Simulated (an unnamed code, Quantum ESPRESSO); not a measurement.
# YHf (Pm-3m): faulty phonon inputs, part 2 of 2

Aim: a sound run on YHf (Pm-3m), then inputs with one fault each.

Quantum ESPRESSO 7.5; DFT LDA, scalar-relativistic, plane waves, JTH PAW pseudopotentials.

So far. Step 3 (Phonons on a q mesh): The acoustic modes at Γ come out as far as 1.9 cm⁻¹ from zero, where they should vanish, a small numerical error.

The structure was built from a prototype and need not be the compound's stable phase.

### Step 5. Response at one wavevector: one k-point

The response is run on the faulty ground state of the step before.

The input, ph.in:

```
phonons
&inputph
   prefix = 'x'
   outdir = './tmp'
   fildyn = 'b.dyn'
   tr2_ph = 1.0d-18
   alpha_mix(1) = 0.4
   nmix_ph = 8
   niter_ph = 50
/
0.500000000000 0.000000000000 0.000000000000
```

The run is started by

```bash
$ OMP_NUM_THREADS=1 mpirun -n 4 ph.x -nk 1 -in ph.in > ph.out
```

Output:

```text
[banners, grids, parts of the stress and lines that vanish by symmetry left out]
[banner, memory and clock lines left out]
Program PHONON v.7.5

     ./tmp/x.save/

     file Hf.upf: wavefunction(s)  5S 5P 6P 5D 0D renormalized
     file Y.upf: wavefunction(s)  5S 5P 4D 0D renormalized

     IMPORTANT: XC functional enforced from input :
     Exchange-correlation= PW
                           (   1   4   0   0   0   0   0)
     Any further DFT definition will be discarded
     Please, verify this is what you really want

     Check: negative core charge=   -0.000019
     Reading collected, re-writing distributed wavefunctions in ./tmp/

     Number and degeneracy of irreps per q-point
       N         xq(1)         xq(2)         xq(3)   N irreps
       1   0.500000000   0.000000000   0.000000000       4
        1   2   1   2

     Calculation of q =    0.5000000   0.0000000   0.0000000

     Title:
     phonons

     bravais-lattice index     =            0
     lattice parameter (alat)  =       6.8918  a.u.
     unit-cell volume          =     327.3444 (a.u.)^3
     number of atoms/cell      =            2
     number of atomic types    =            2
     number of electrons       =        23.00
     number of Kohn-Sham states=           16
     kinetic-energy cutoff     =      40.0000  Ry
     charge density cutoff     =     200.0000  Ry
     Exchange-correlation= PW
                           (   1   4   0   0   0   0   0)

     celldm(1)=   6.891837  celldm(2)=   0.000000  celldm(3)=   0.000000
     celldm(4)=   0.000000  celldm(5)=   0.000000  celldm(6)=   0.000000

     crystal axes: (cart. coord. in units of alat)
               a(1) = (   1.000000   0.000000   0.000000 )
               a(2) = (   0.000000   1.000000   0.000000 )
               a(3) = (   0.000000   0.000000   1.000000 )

     reciprocal axes: (cart. coord. in units 2 pi/alat)
               b(1) = (  1.000000  0.000000  0.000000 )
               b(2) = (  0.000000  1.000000  0.000000 )
               b(3) = (  0.000000  0.000000  1.000000 )

     PseudoPot. # 1 for Hf read from file:
     ./pseudo/Hf.upf
     Pseudo is Projector augmented-wave + core cor, Zval = 12.0
     Shape of augmentation charge: SINC**2
     Using radial grid of 1119 points,  6 beta functions with:
                l(1) =   0
                l(2) =   0
                l(3) =   1
                l(4) =   1
                l(5) =   2
                l(6) =   2
     Q(r) pseudized with 0 coefficients

     PseudoPot. # 2 for Y  read from file:
     ./pseudo/Y.upf
     Pseudo is Projector augmented-wave + core cor, Zval = 11.0
     Shape of augmentation charge: BESSEL
     Using radial grid of 1070 points,  6 beta functions with:
                l(1) =   0
                l(2) =   0
                l(3) =   1
                l(4) =   1
                l(5) =   2
                l(6) =   2
     Q(r) pseudized with 0 coefficients

     atomic species   valence    mass     pseudopotential
     Hf               12.00   178.49000     Hf( 1.00)
     Y                11.00    88.90580     Y ( 1.00)

     48 Sym. Ops., with inversion, found

   Cartesian axes

     site n.     atom                  positions (alat units)
         1        Hf     tau(   1) = (   0.0000000   0.0000000   0.0000000  )
         2        Y      tau(   2) = (   0.5000000   0.5000000   0.5000000  )

     number of k points=     2  Gaussian smearing, width (Ry)=  0.0200
                       cart. coord. in units 2pi/alat
        k(    1) = (   0.0000000   0.0000000   0.0000000), wk =   2.0000000
        k(    2) = (   0.5000000   0.0000000   0.0000000), wk =   0.0000000

     Dense  grid:    15515 G-vectors     FFT dimensions: (  32,  32,  32)

     Smooth grid:    11075 G-vectors     FFT dimensions: (  27,  27,  27)

     Check: negative core charge=   -0.000019

     The potential is recalculated from file :
     .x.save/charge-density

     Starting wfcs are   36 atomic wfcs
     Checking if some PAW data can be deallocated...

     Band Structure Calculation
     Davidson diagonalization with overlap

     ethr =  4.35E-11,  avg # of iterations =  9.0

     End of band structure calculation

          k = 0.0000 0.0000 0.0000 (  1365 PWs)   bands (ev):

   -48.7854 -28.4880 -17.3817 -17.3817 -17.3817  -8.4828  -8.4828  -8.4828
     7.1294  10.8273  10.8274  14.6948  14.6948  14.6948  17.4715  17.4715

          k = 0.5000 0.0000 0.0000 (  1406 PWs)   bands (ev):

   -48.7825 -28.4711 -17.4746 -17.3669 -17.3668  -8.8226  -8.4818  -8.4818
    10.2073  10.9031  12.7947  13.6316  14.6662  14.6662  15.4087  15.4087

     the Fermi energy is    14.5087 ev

     Writing config to output data dir .x.save/ :
     XML data file

     phonons

     bravais-lattice index     =            0
     lattice parameter (alat)  =       6.8918  a.u.
     unit-cell volume          =     327.3444 (a.u.)^3
     number of atoms/cell      =            2
     number of atomic types    =            2
     kinetic-energy cut-off    =      40.0000  Ry
     charge density cut-off    =     200.0000  Ry
     convergence threshold     =      1.0E-18
     beta                      =       0.4000
     number of iterations used =            8
     Exchange-correlation= PW
                           (   1   4   0   0   0   0   0)

     celldm(1)=    6.89184  celldm(2)=    0.00000  celldm(3)=    0.00000
     celldm(4)=    0.00000  celldm(5)=    0.00000  celldm(6)=    0.00000

     crystal axes: (cart. coord. in units of alat)
               a(1) = (  1.0000  0.0000  0.0000 )
               a(2) = (  0.0000  1.0000  0.0000 )
               a(3) = (  0.0000  0.0000  1.0000 )

     reciprocal axes: (cart. coord. in units 2 pi/alat)
               b(1) = (  1.0000  0.0000  0.0000 )
               b(2) = (  0.0000  1.0000  0.0000 )
               b(3) = (  0.0000  0.0000  1.0000 )

     Atoms inside the unit cell:

     Cartesian axes

     site n.  atom      mass           positions (alat units)
        1  Hf    178.4900   tau(    1) = (    0.00000    0.00000    0.00000  )
        2  Y      88.9058   tau(    2) = (    0.50000    0.50000    0.50000  )

     Computing dynamical matrix for
                    q = (   0.5000000   0.0000000   0.0000000 )

     17 Sym.Ops. (with q -> -q+G )

     G cutoff =  240.6247  (   3876 G-vectors)     FFT grid: ( 32, 32, 32)
     G cutoff =  192.4998  (   2768 G-vectors)  smooth grid: ( 27, 27, 27)

     number of k points=     2  Gaussian smearing, width (Ry)=  0.0200
                       cart. coord. in units 2pi/alat
        k(    1) = (   0.0000000   0.0000000   0.0000000), wk =   2.0000000
        k(    2) = (   0.5000000   0.0000000   0.0000000), wk =   0.0000000

     PseudoPot. # 1 for Hf read from file:
     ./pseudo/Hf.upf
     Pseudo is Projector augmented-wave + core cor, Zval = 12.0
     Shape of augmentation charge: SINC**2
     Using radial grid of 1119 points,  6 beta functions with:
                l(1) =   0
                l(2) =   0
[...]
l(6) =   2
     Q(r) pseudized with 0 coefficients

     PseudoPot. # 2 for Y  read from file:
     ./pseudo/Y.upf
     Pseudo is Projector augmented-wave + core cor, Zval = 11.0
     Shape of augmentation charge: BESSEL
     Using radial grid of 1070 points,  6 beta functions with:
                l(1) =   0
                l(2) =   0
                l(3) =   1
                l(4) =   1
                l(5) =   2
                l(6) =   2
     Q(r) pseudized with 0 coefficients

     Mode symmetry, D_4h(4/mmm) point group:

     Atomic displacements:
     There are    4 irreducible representations

     Representation     1      1 modes -  To be done

     Representation     2      2 modes -  To be done

     Representation     3      1 modes -  To be done

     Representation     4      2 modes -  To be done

     Message from routine init_vloc:
     Interpolation table for Vloc re-allocated

     Alpha used in Ewald sum =   1.9000

     Representation #   1 mode #   1

     Self-consistent Calculation

      iter #   1   av.it.:   7.0
      thresh= 1.000E-02 alpha_mix =  0.400 |ddv_scf|^2 =  1.695E-02

      iter #   2   av.it.:   8.0
      thresh= 1.000E-02 alpha_mix =  0.400 |ddv_scf|^2 =  1.926E+00

      iter #   3   av.it.:   9.0
      thresh= 1.000E-02 alpha_mix =  0.400 |ddv_scf|^2 =  1.441E-03

      iter #   4   av.it.:   6.0
      thresh= 3.796E-03 alpha_mix =  0.400 |ddv_scf|^2 =  4.976E-06

      iter #   5   av.it.:   8.0
      thresh= 2.231E-04 alpha_mix =  0.400 |ddv_scf|^2 =  3.140E-07

      iter #   6   av.it.:   8.0
      thresh= 5.604E-05 alpha_mix =  0.400 |ddv_scf|^2 =  1.760E-08

      iter #   7   av.it.:   8.0
      thresh= 1.327E-05 alpha_mix =  0.400 |ddv_scf|^2 =  1.038E-09

      iter #   8   av.it.:   9.0
      thresh= 3.221E-06 alpha_mix =  0.400 |ddv_scf|^2 =  2.477E-12

      iter #   9   av.it.:   9.0
      thresh= 1.574E-07 alpha_mix =  0.400 |ddv_scf|^2 =  1.358E-11

      iter #  10   av.it.:   8.0
      thresh= 3.685E-07 alpha_mix =  0.400 |ddv_scf|^2 =  4.038E-14

      iter #  11   av.it.:   9.0
      thresh= 2.010E-08 alpha_mix =  0.400 |ddv_scf|^2 =  7.541E-16

      iter #  12   av.it.:  10.0
      thresh= 2.746E-09 alpha_mix =  0.400 |ddv_scf|^2 =  1.640E-17

      iter #  13   av.it.:   8.0
      thresh= 4.050E-10 alpha_mix =  0.400 |ddv_scf|^2 =  2.349E-19

     End of self-consistent calculation

     Convergence has been achieved

     Representation #   2 modes #   2   3

     Self-consistent Calculation

      iter #   1   av.it.:   6.0
      thresh= 1.000E-02 alpha_mix =  0.400 |ddv_scf|^2 =  4.855E-06

[...]
End of self-consistent calculation

     Convergence has been achieved

     Representation #   3 mode #   4

     Self-consistent Calculation

[...]
End of self-consistent calculation

     Convergence has been achieved

     Representation #   4 modes #   5   6

     Self-consistent Calculation

[...]
iter #   4   av.it.:  10.0
      thresh= 7.984E-06 alpha_mix =  0.400 |ddv_scf|^2 =  7.667E-11

      iter #   5   av.it.:  10.0
      thresh= 8.756E-07 alpha_mix =  0.400 |ddv_scf|^2 =  7.486E-12

      iter #   6   av.it.:  10.0
      thresh= 2.736E-07 alpha_mix =  0.400 |ddv_scf|^2 =  9.148E-13

      iter #   7   av.it.:  10.0
      thresh= 9.565E-08 alpha_mix =  0.400 |ddv_scf|^2 =  2.404E-15

      iter #   8   av.it.:  11.0
      thresh= 4.903E-09 alpha_mix =  0.400 |ddv_scf|^2 =  1.169E-16

      iter #   9   av.it.:  11.0
      thresh= 1.081E-09 alpha_mix =  0.400 |ddv_scf|^2 =  6.534E-18

      iter #  10   av.it.:  11.0
      thresh= 2.556E-10 alpha_mix =  0.400 |ddv_scf|^2 =  1.110E-20

     End of self-consistent calculation

     Convergence has been achieved

     Number of q in the star =    3
     List of q in the star:
          1   0.500000000   0.000000000   0.000000000
          2   0.000000000   0.000000000   0.500000000
          3   0.000000000   0.500000000   0.000000000

     Diagonalizing the dynamical matrix

     q = (    0.500000000   0.000000000   0.000000000 )

 **************************************************************************
     freq (    1) =     -16.798300 [THz] =    -560.330972 [cm-1]
     freq (    2) =     -13.102142 [THz] =    -437.040411 [cm-1]
     freq (    3) =      12.437035 [THz] =     414.854822 [cm-1]
     freq (    4) =      12.437035 [THz] =     414.854822 [cm-1]
     freq (    5) =      14.808863 [THz] =     493.970502 [cm-1]
     freq (    6) =      14.808863 [THz] =     493.970502 [cm-1]
 **************************************************************************

     Mode symmetry, D_4h(4/mmm) point group:

     freq (   1-   1) =       -560.3  [cm-1]   --> A_1g X_1  M_1
     freq (   2-   2) =       -437.0  [cm-1]   --> A_2u X_4' M_4'
     freq (   3-   4) =        414.9  [cm-1]   --> E_u  X_5' M_5'
     freq (   5-   6) =        494.0  [cm-1]   --> E_g  X_5  M_5
```

The program raised no error, yet the settings are not those of a careful run.

The fault: one k-point; the modes run from -560 to 494 cm⁻¹, where the sound run has -18 to 122 cm⁻¹.

One point can't stand for the zone of a small cell; the mesh has to be converged.

### Step 6. Ground state: a potential file that isn't there

The input, scf.in:

```
&control
   calculation = 'scf'
   prefix = 'x'
   outdir = './tmp'
   pseudo_dir = './pseudo'
   tprnfor = .true.
   tstress = .true.
/
&system
   ibrav = 0
   nat = 2
   ntyp = 2
   ecutwfc = 40.0
   ecutrho = 200.0
   occupations = 'smearing'
   smearing = 'gaussian'
   degauss = 0.02
/
&electrons
   conv_thr = 1.0d-10
   mixing_beta = 0.7
   electron_maxstep = 60
/
ATOMIC_SPECIES
 Hf    178.4900  Hf.UPF
 Y      88.9058  Y.upf
CELL_PARAMETERS angstrom
     3.647002944    0.000000000    0.000000000
     0.000000000    3.647002944    0.000000000
     0.000000000    0.000000000    3.647002944
ATOMIC_POSITIONS crystal
 Hf     0.000000000   0.000000000   0.000000000
 Y      0.500000000   0.500000000   0.500000000
K_POINTS automatic
 8 8 8 0 0 0
```

The run is started by

```bash
$ OMP_NUM_THREADS=1 mpirun -n 4 pw.x -nk 4 -in scf.in > scf.out
```

Output:

```text
[banner, memory and clock lines left out]
Program PWSCF v.7.5

 %%%%%%%%%%%%%%%%%%%%%%%%%%%%%%%%%%%%%%%%%%%%%%%%%%%%%%%%%%%%%%%%%%%%%%%%%%%%%%
     Error in routine readpp (1):
     file ./pseudo/Hf.UPF not found
 %%%%%%%%%%%%%%%%%%%%%%%%%%%%%%%%%%%%%%%%%%%%%%%%%%%%%%%%%%%%%%%%%%%%%%%%%%%%%%

     stopping ...
```

The program refused the input: “Error in routine readpp (1): file ./pseudo/Hf.UPF not found”.

The fault: a potential file that isn't there.

File names are case-sensitive and are looked up in pseudo_dir.

### Step 7. What came out

```json
{
  "One k-point (pw.x)": "ran to the end; the pressure is -28.18 GPa against -0.077 GPa in the sound run",
  "One k-point (ph.x)": "ran to the end; the modes run from -560 to 494 cm⁻¹, where the sound run has -18 to 122 cm⁻¹",
  "A potential file that isn't there (pw.x)": "refused: Error in routine readpp (1): file ./pseudo/Hf.UPF not found"
}
```

An error message ends the chain for a potential file that isn't there. It runs on without an error for one k-point; there the results, not the exit status, have to be read.

[Host names and launcher messages were left out of these logs when they were recorded.]

[Logs are printed without paths, hosts, clocks, repeated set-up lines and the standing remarks that a program may print on its own settings, such as how far it seeks lower states.]

[Hosts, paths, dates, database ids (printed as entryN), source tags and the programs' standing remarks are cut or masked in the printed files.]
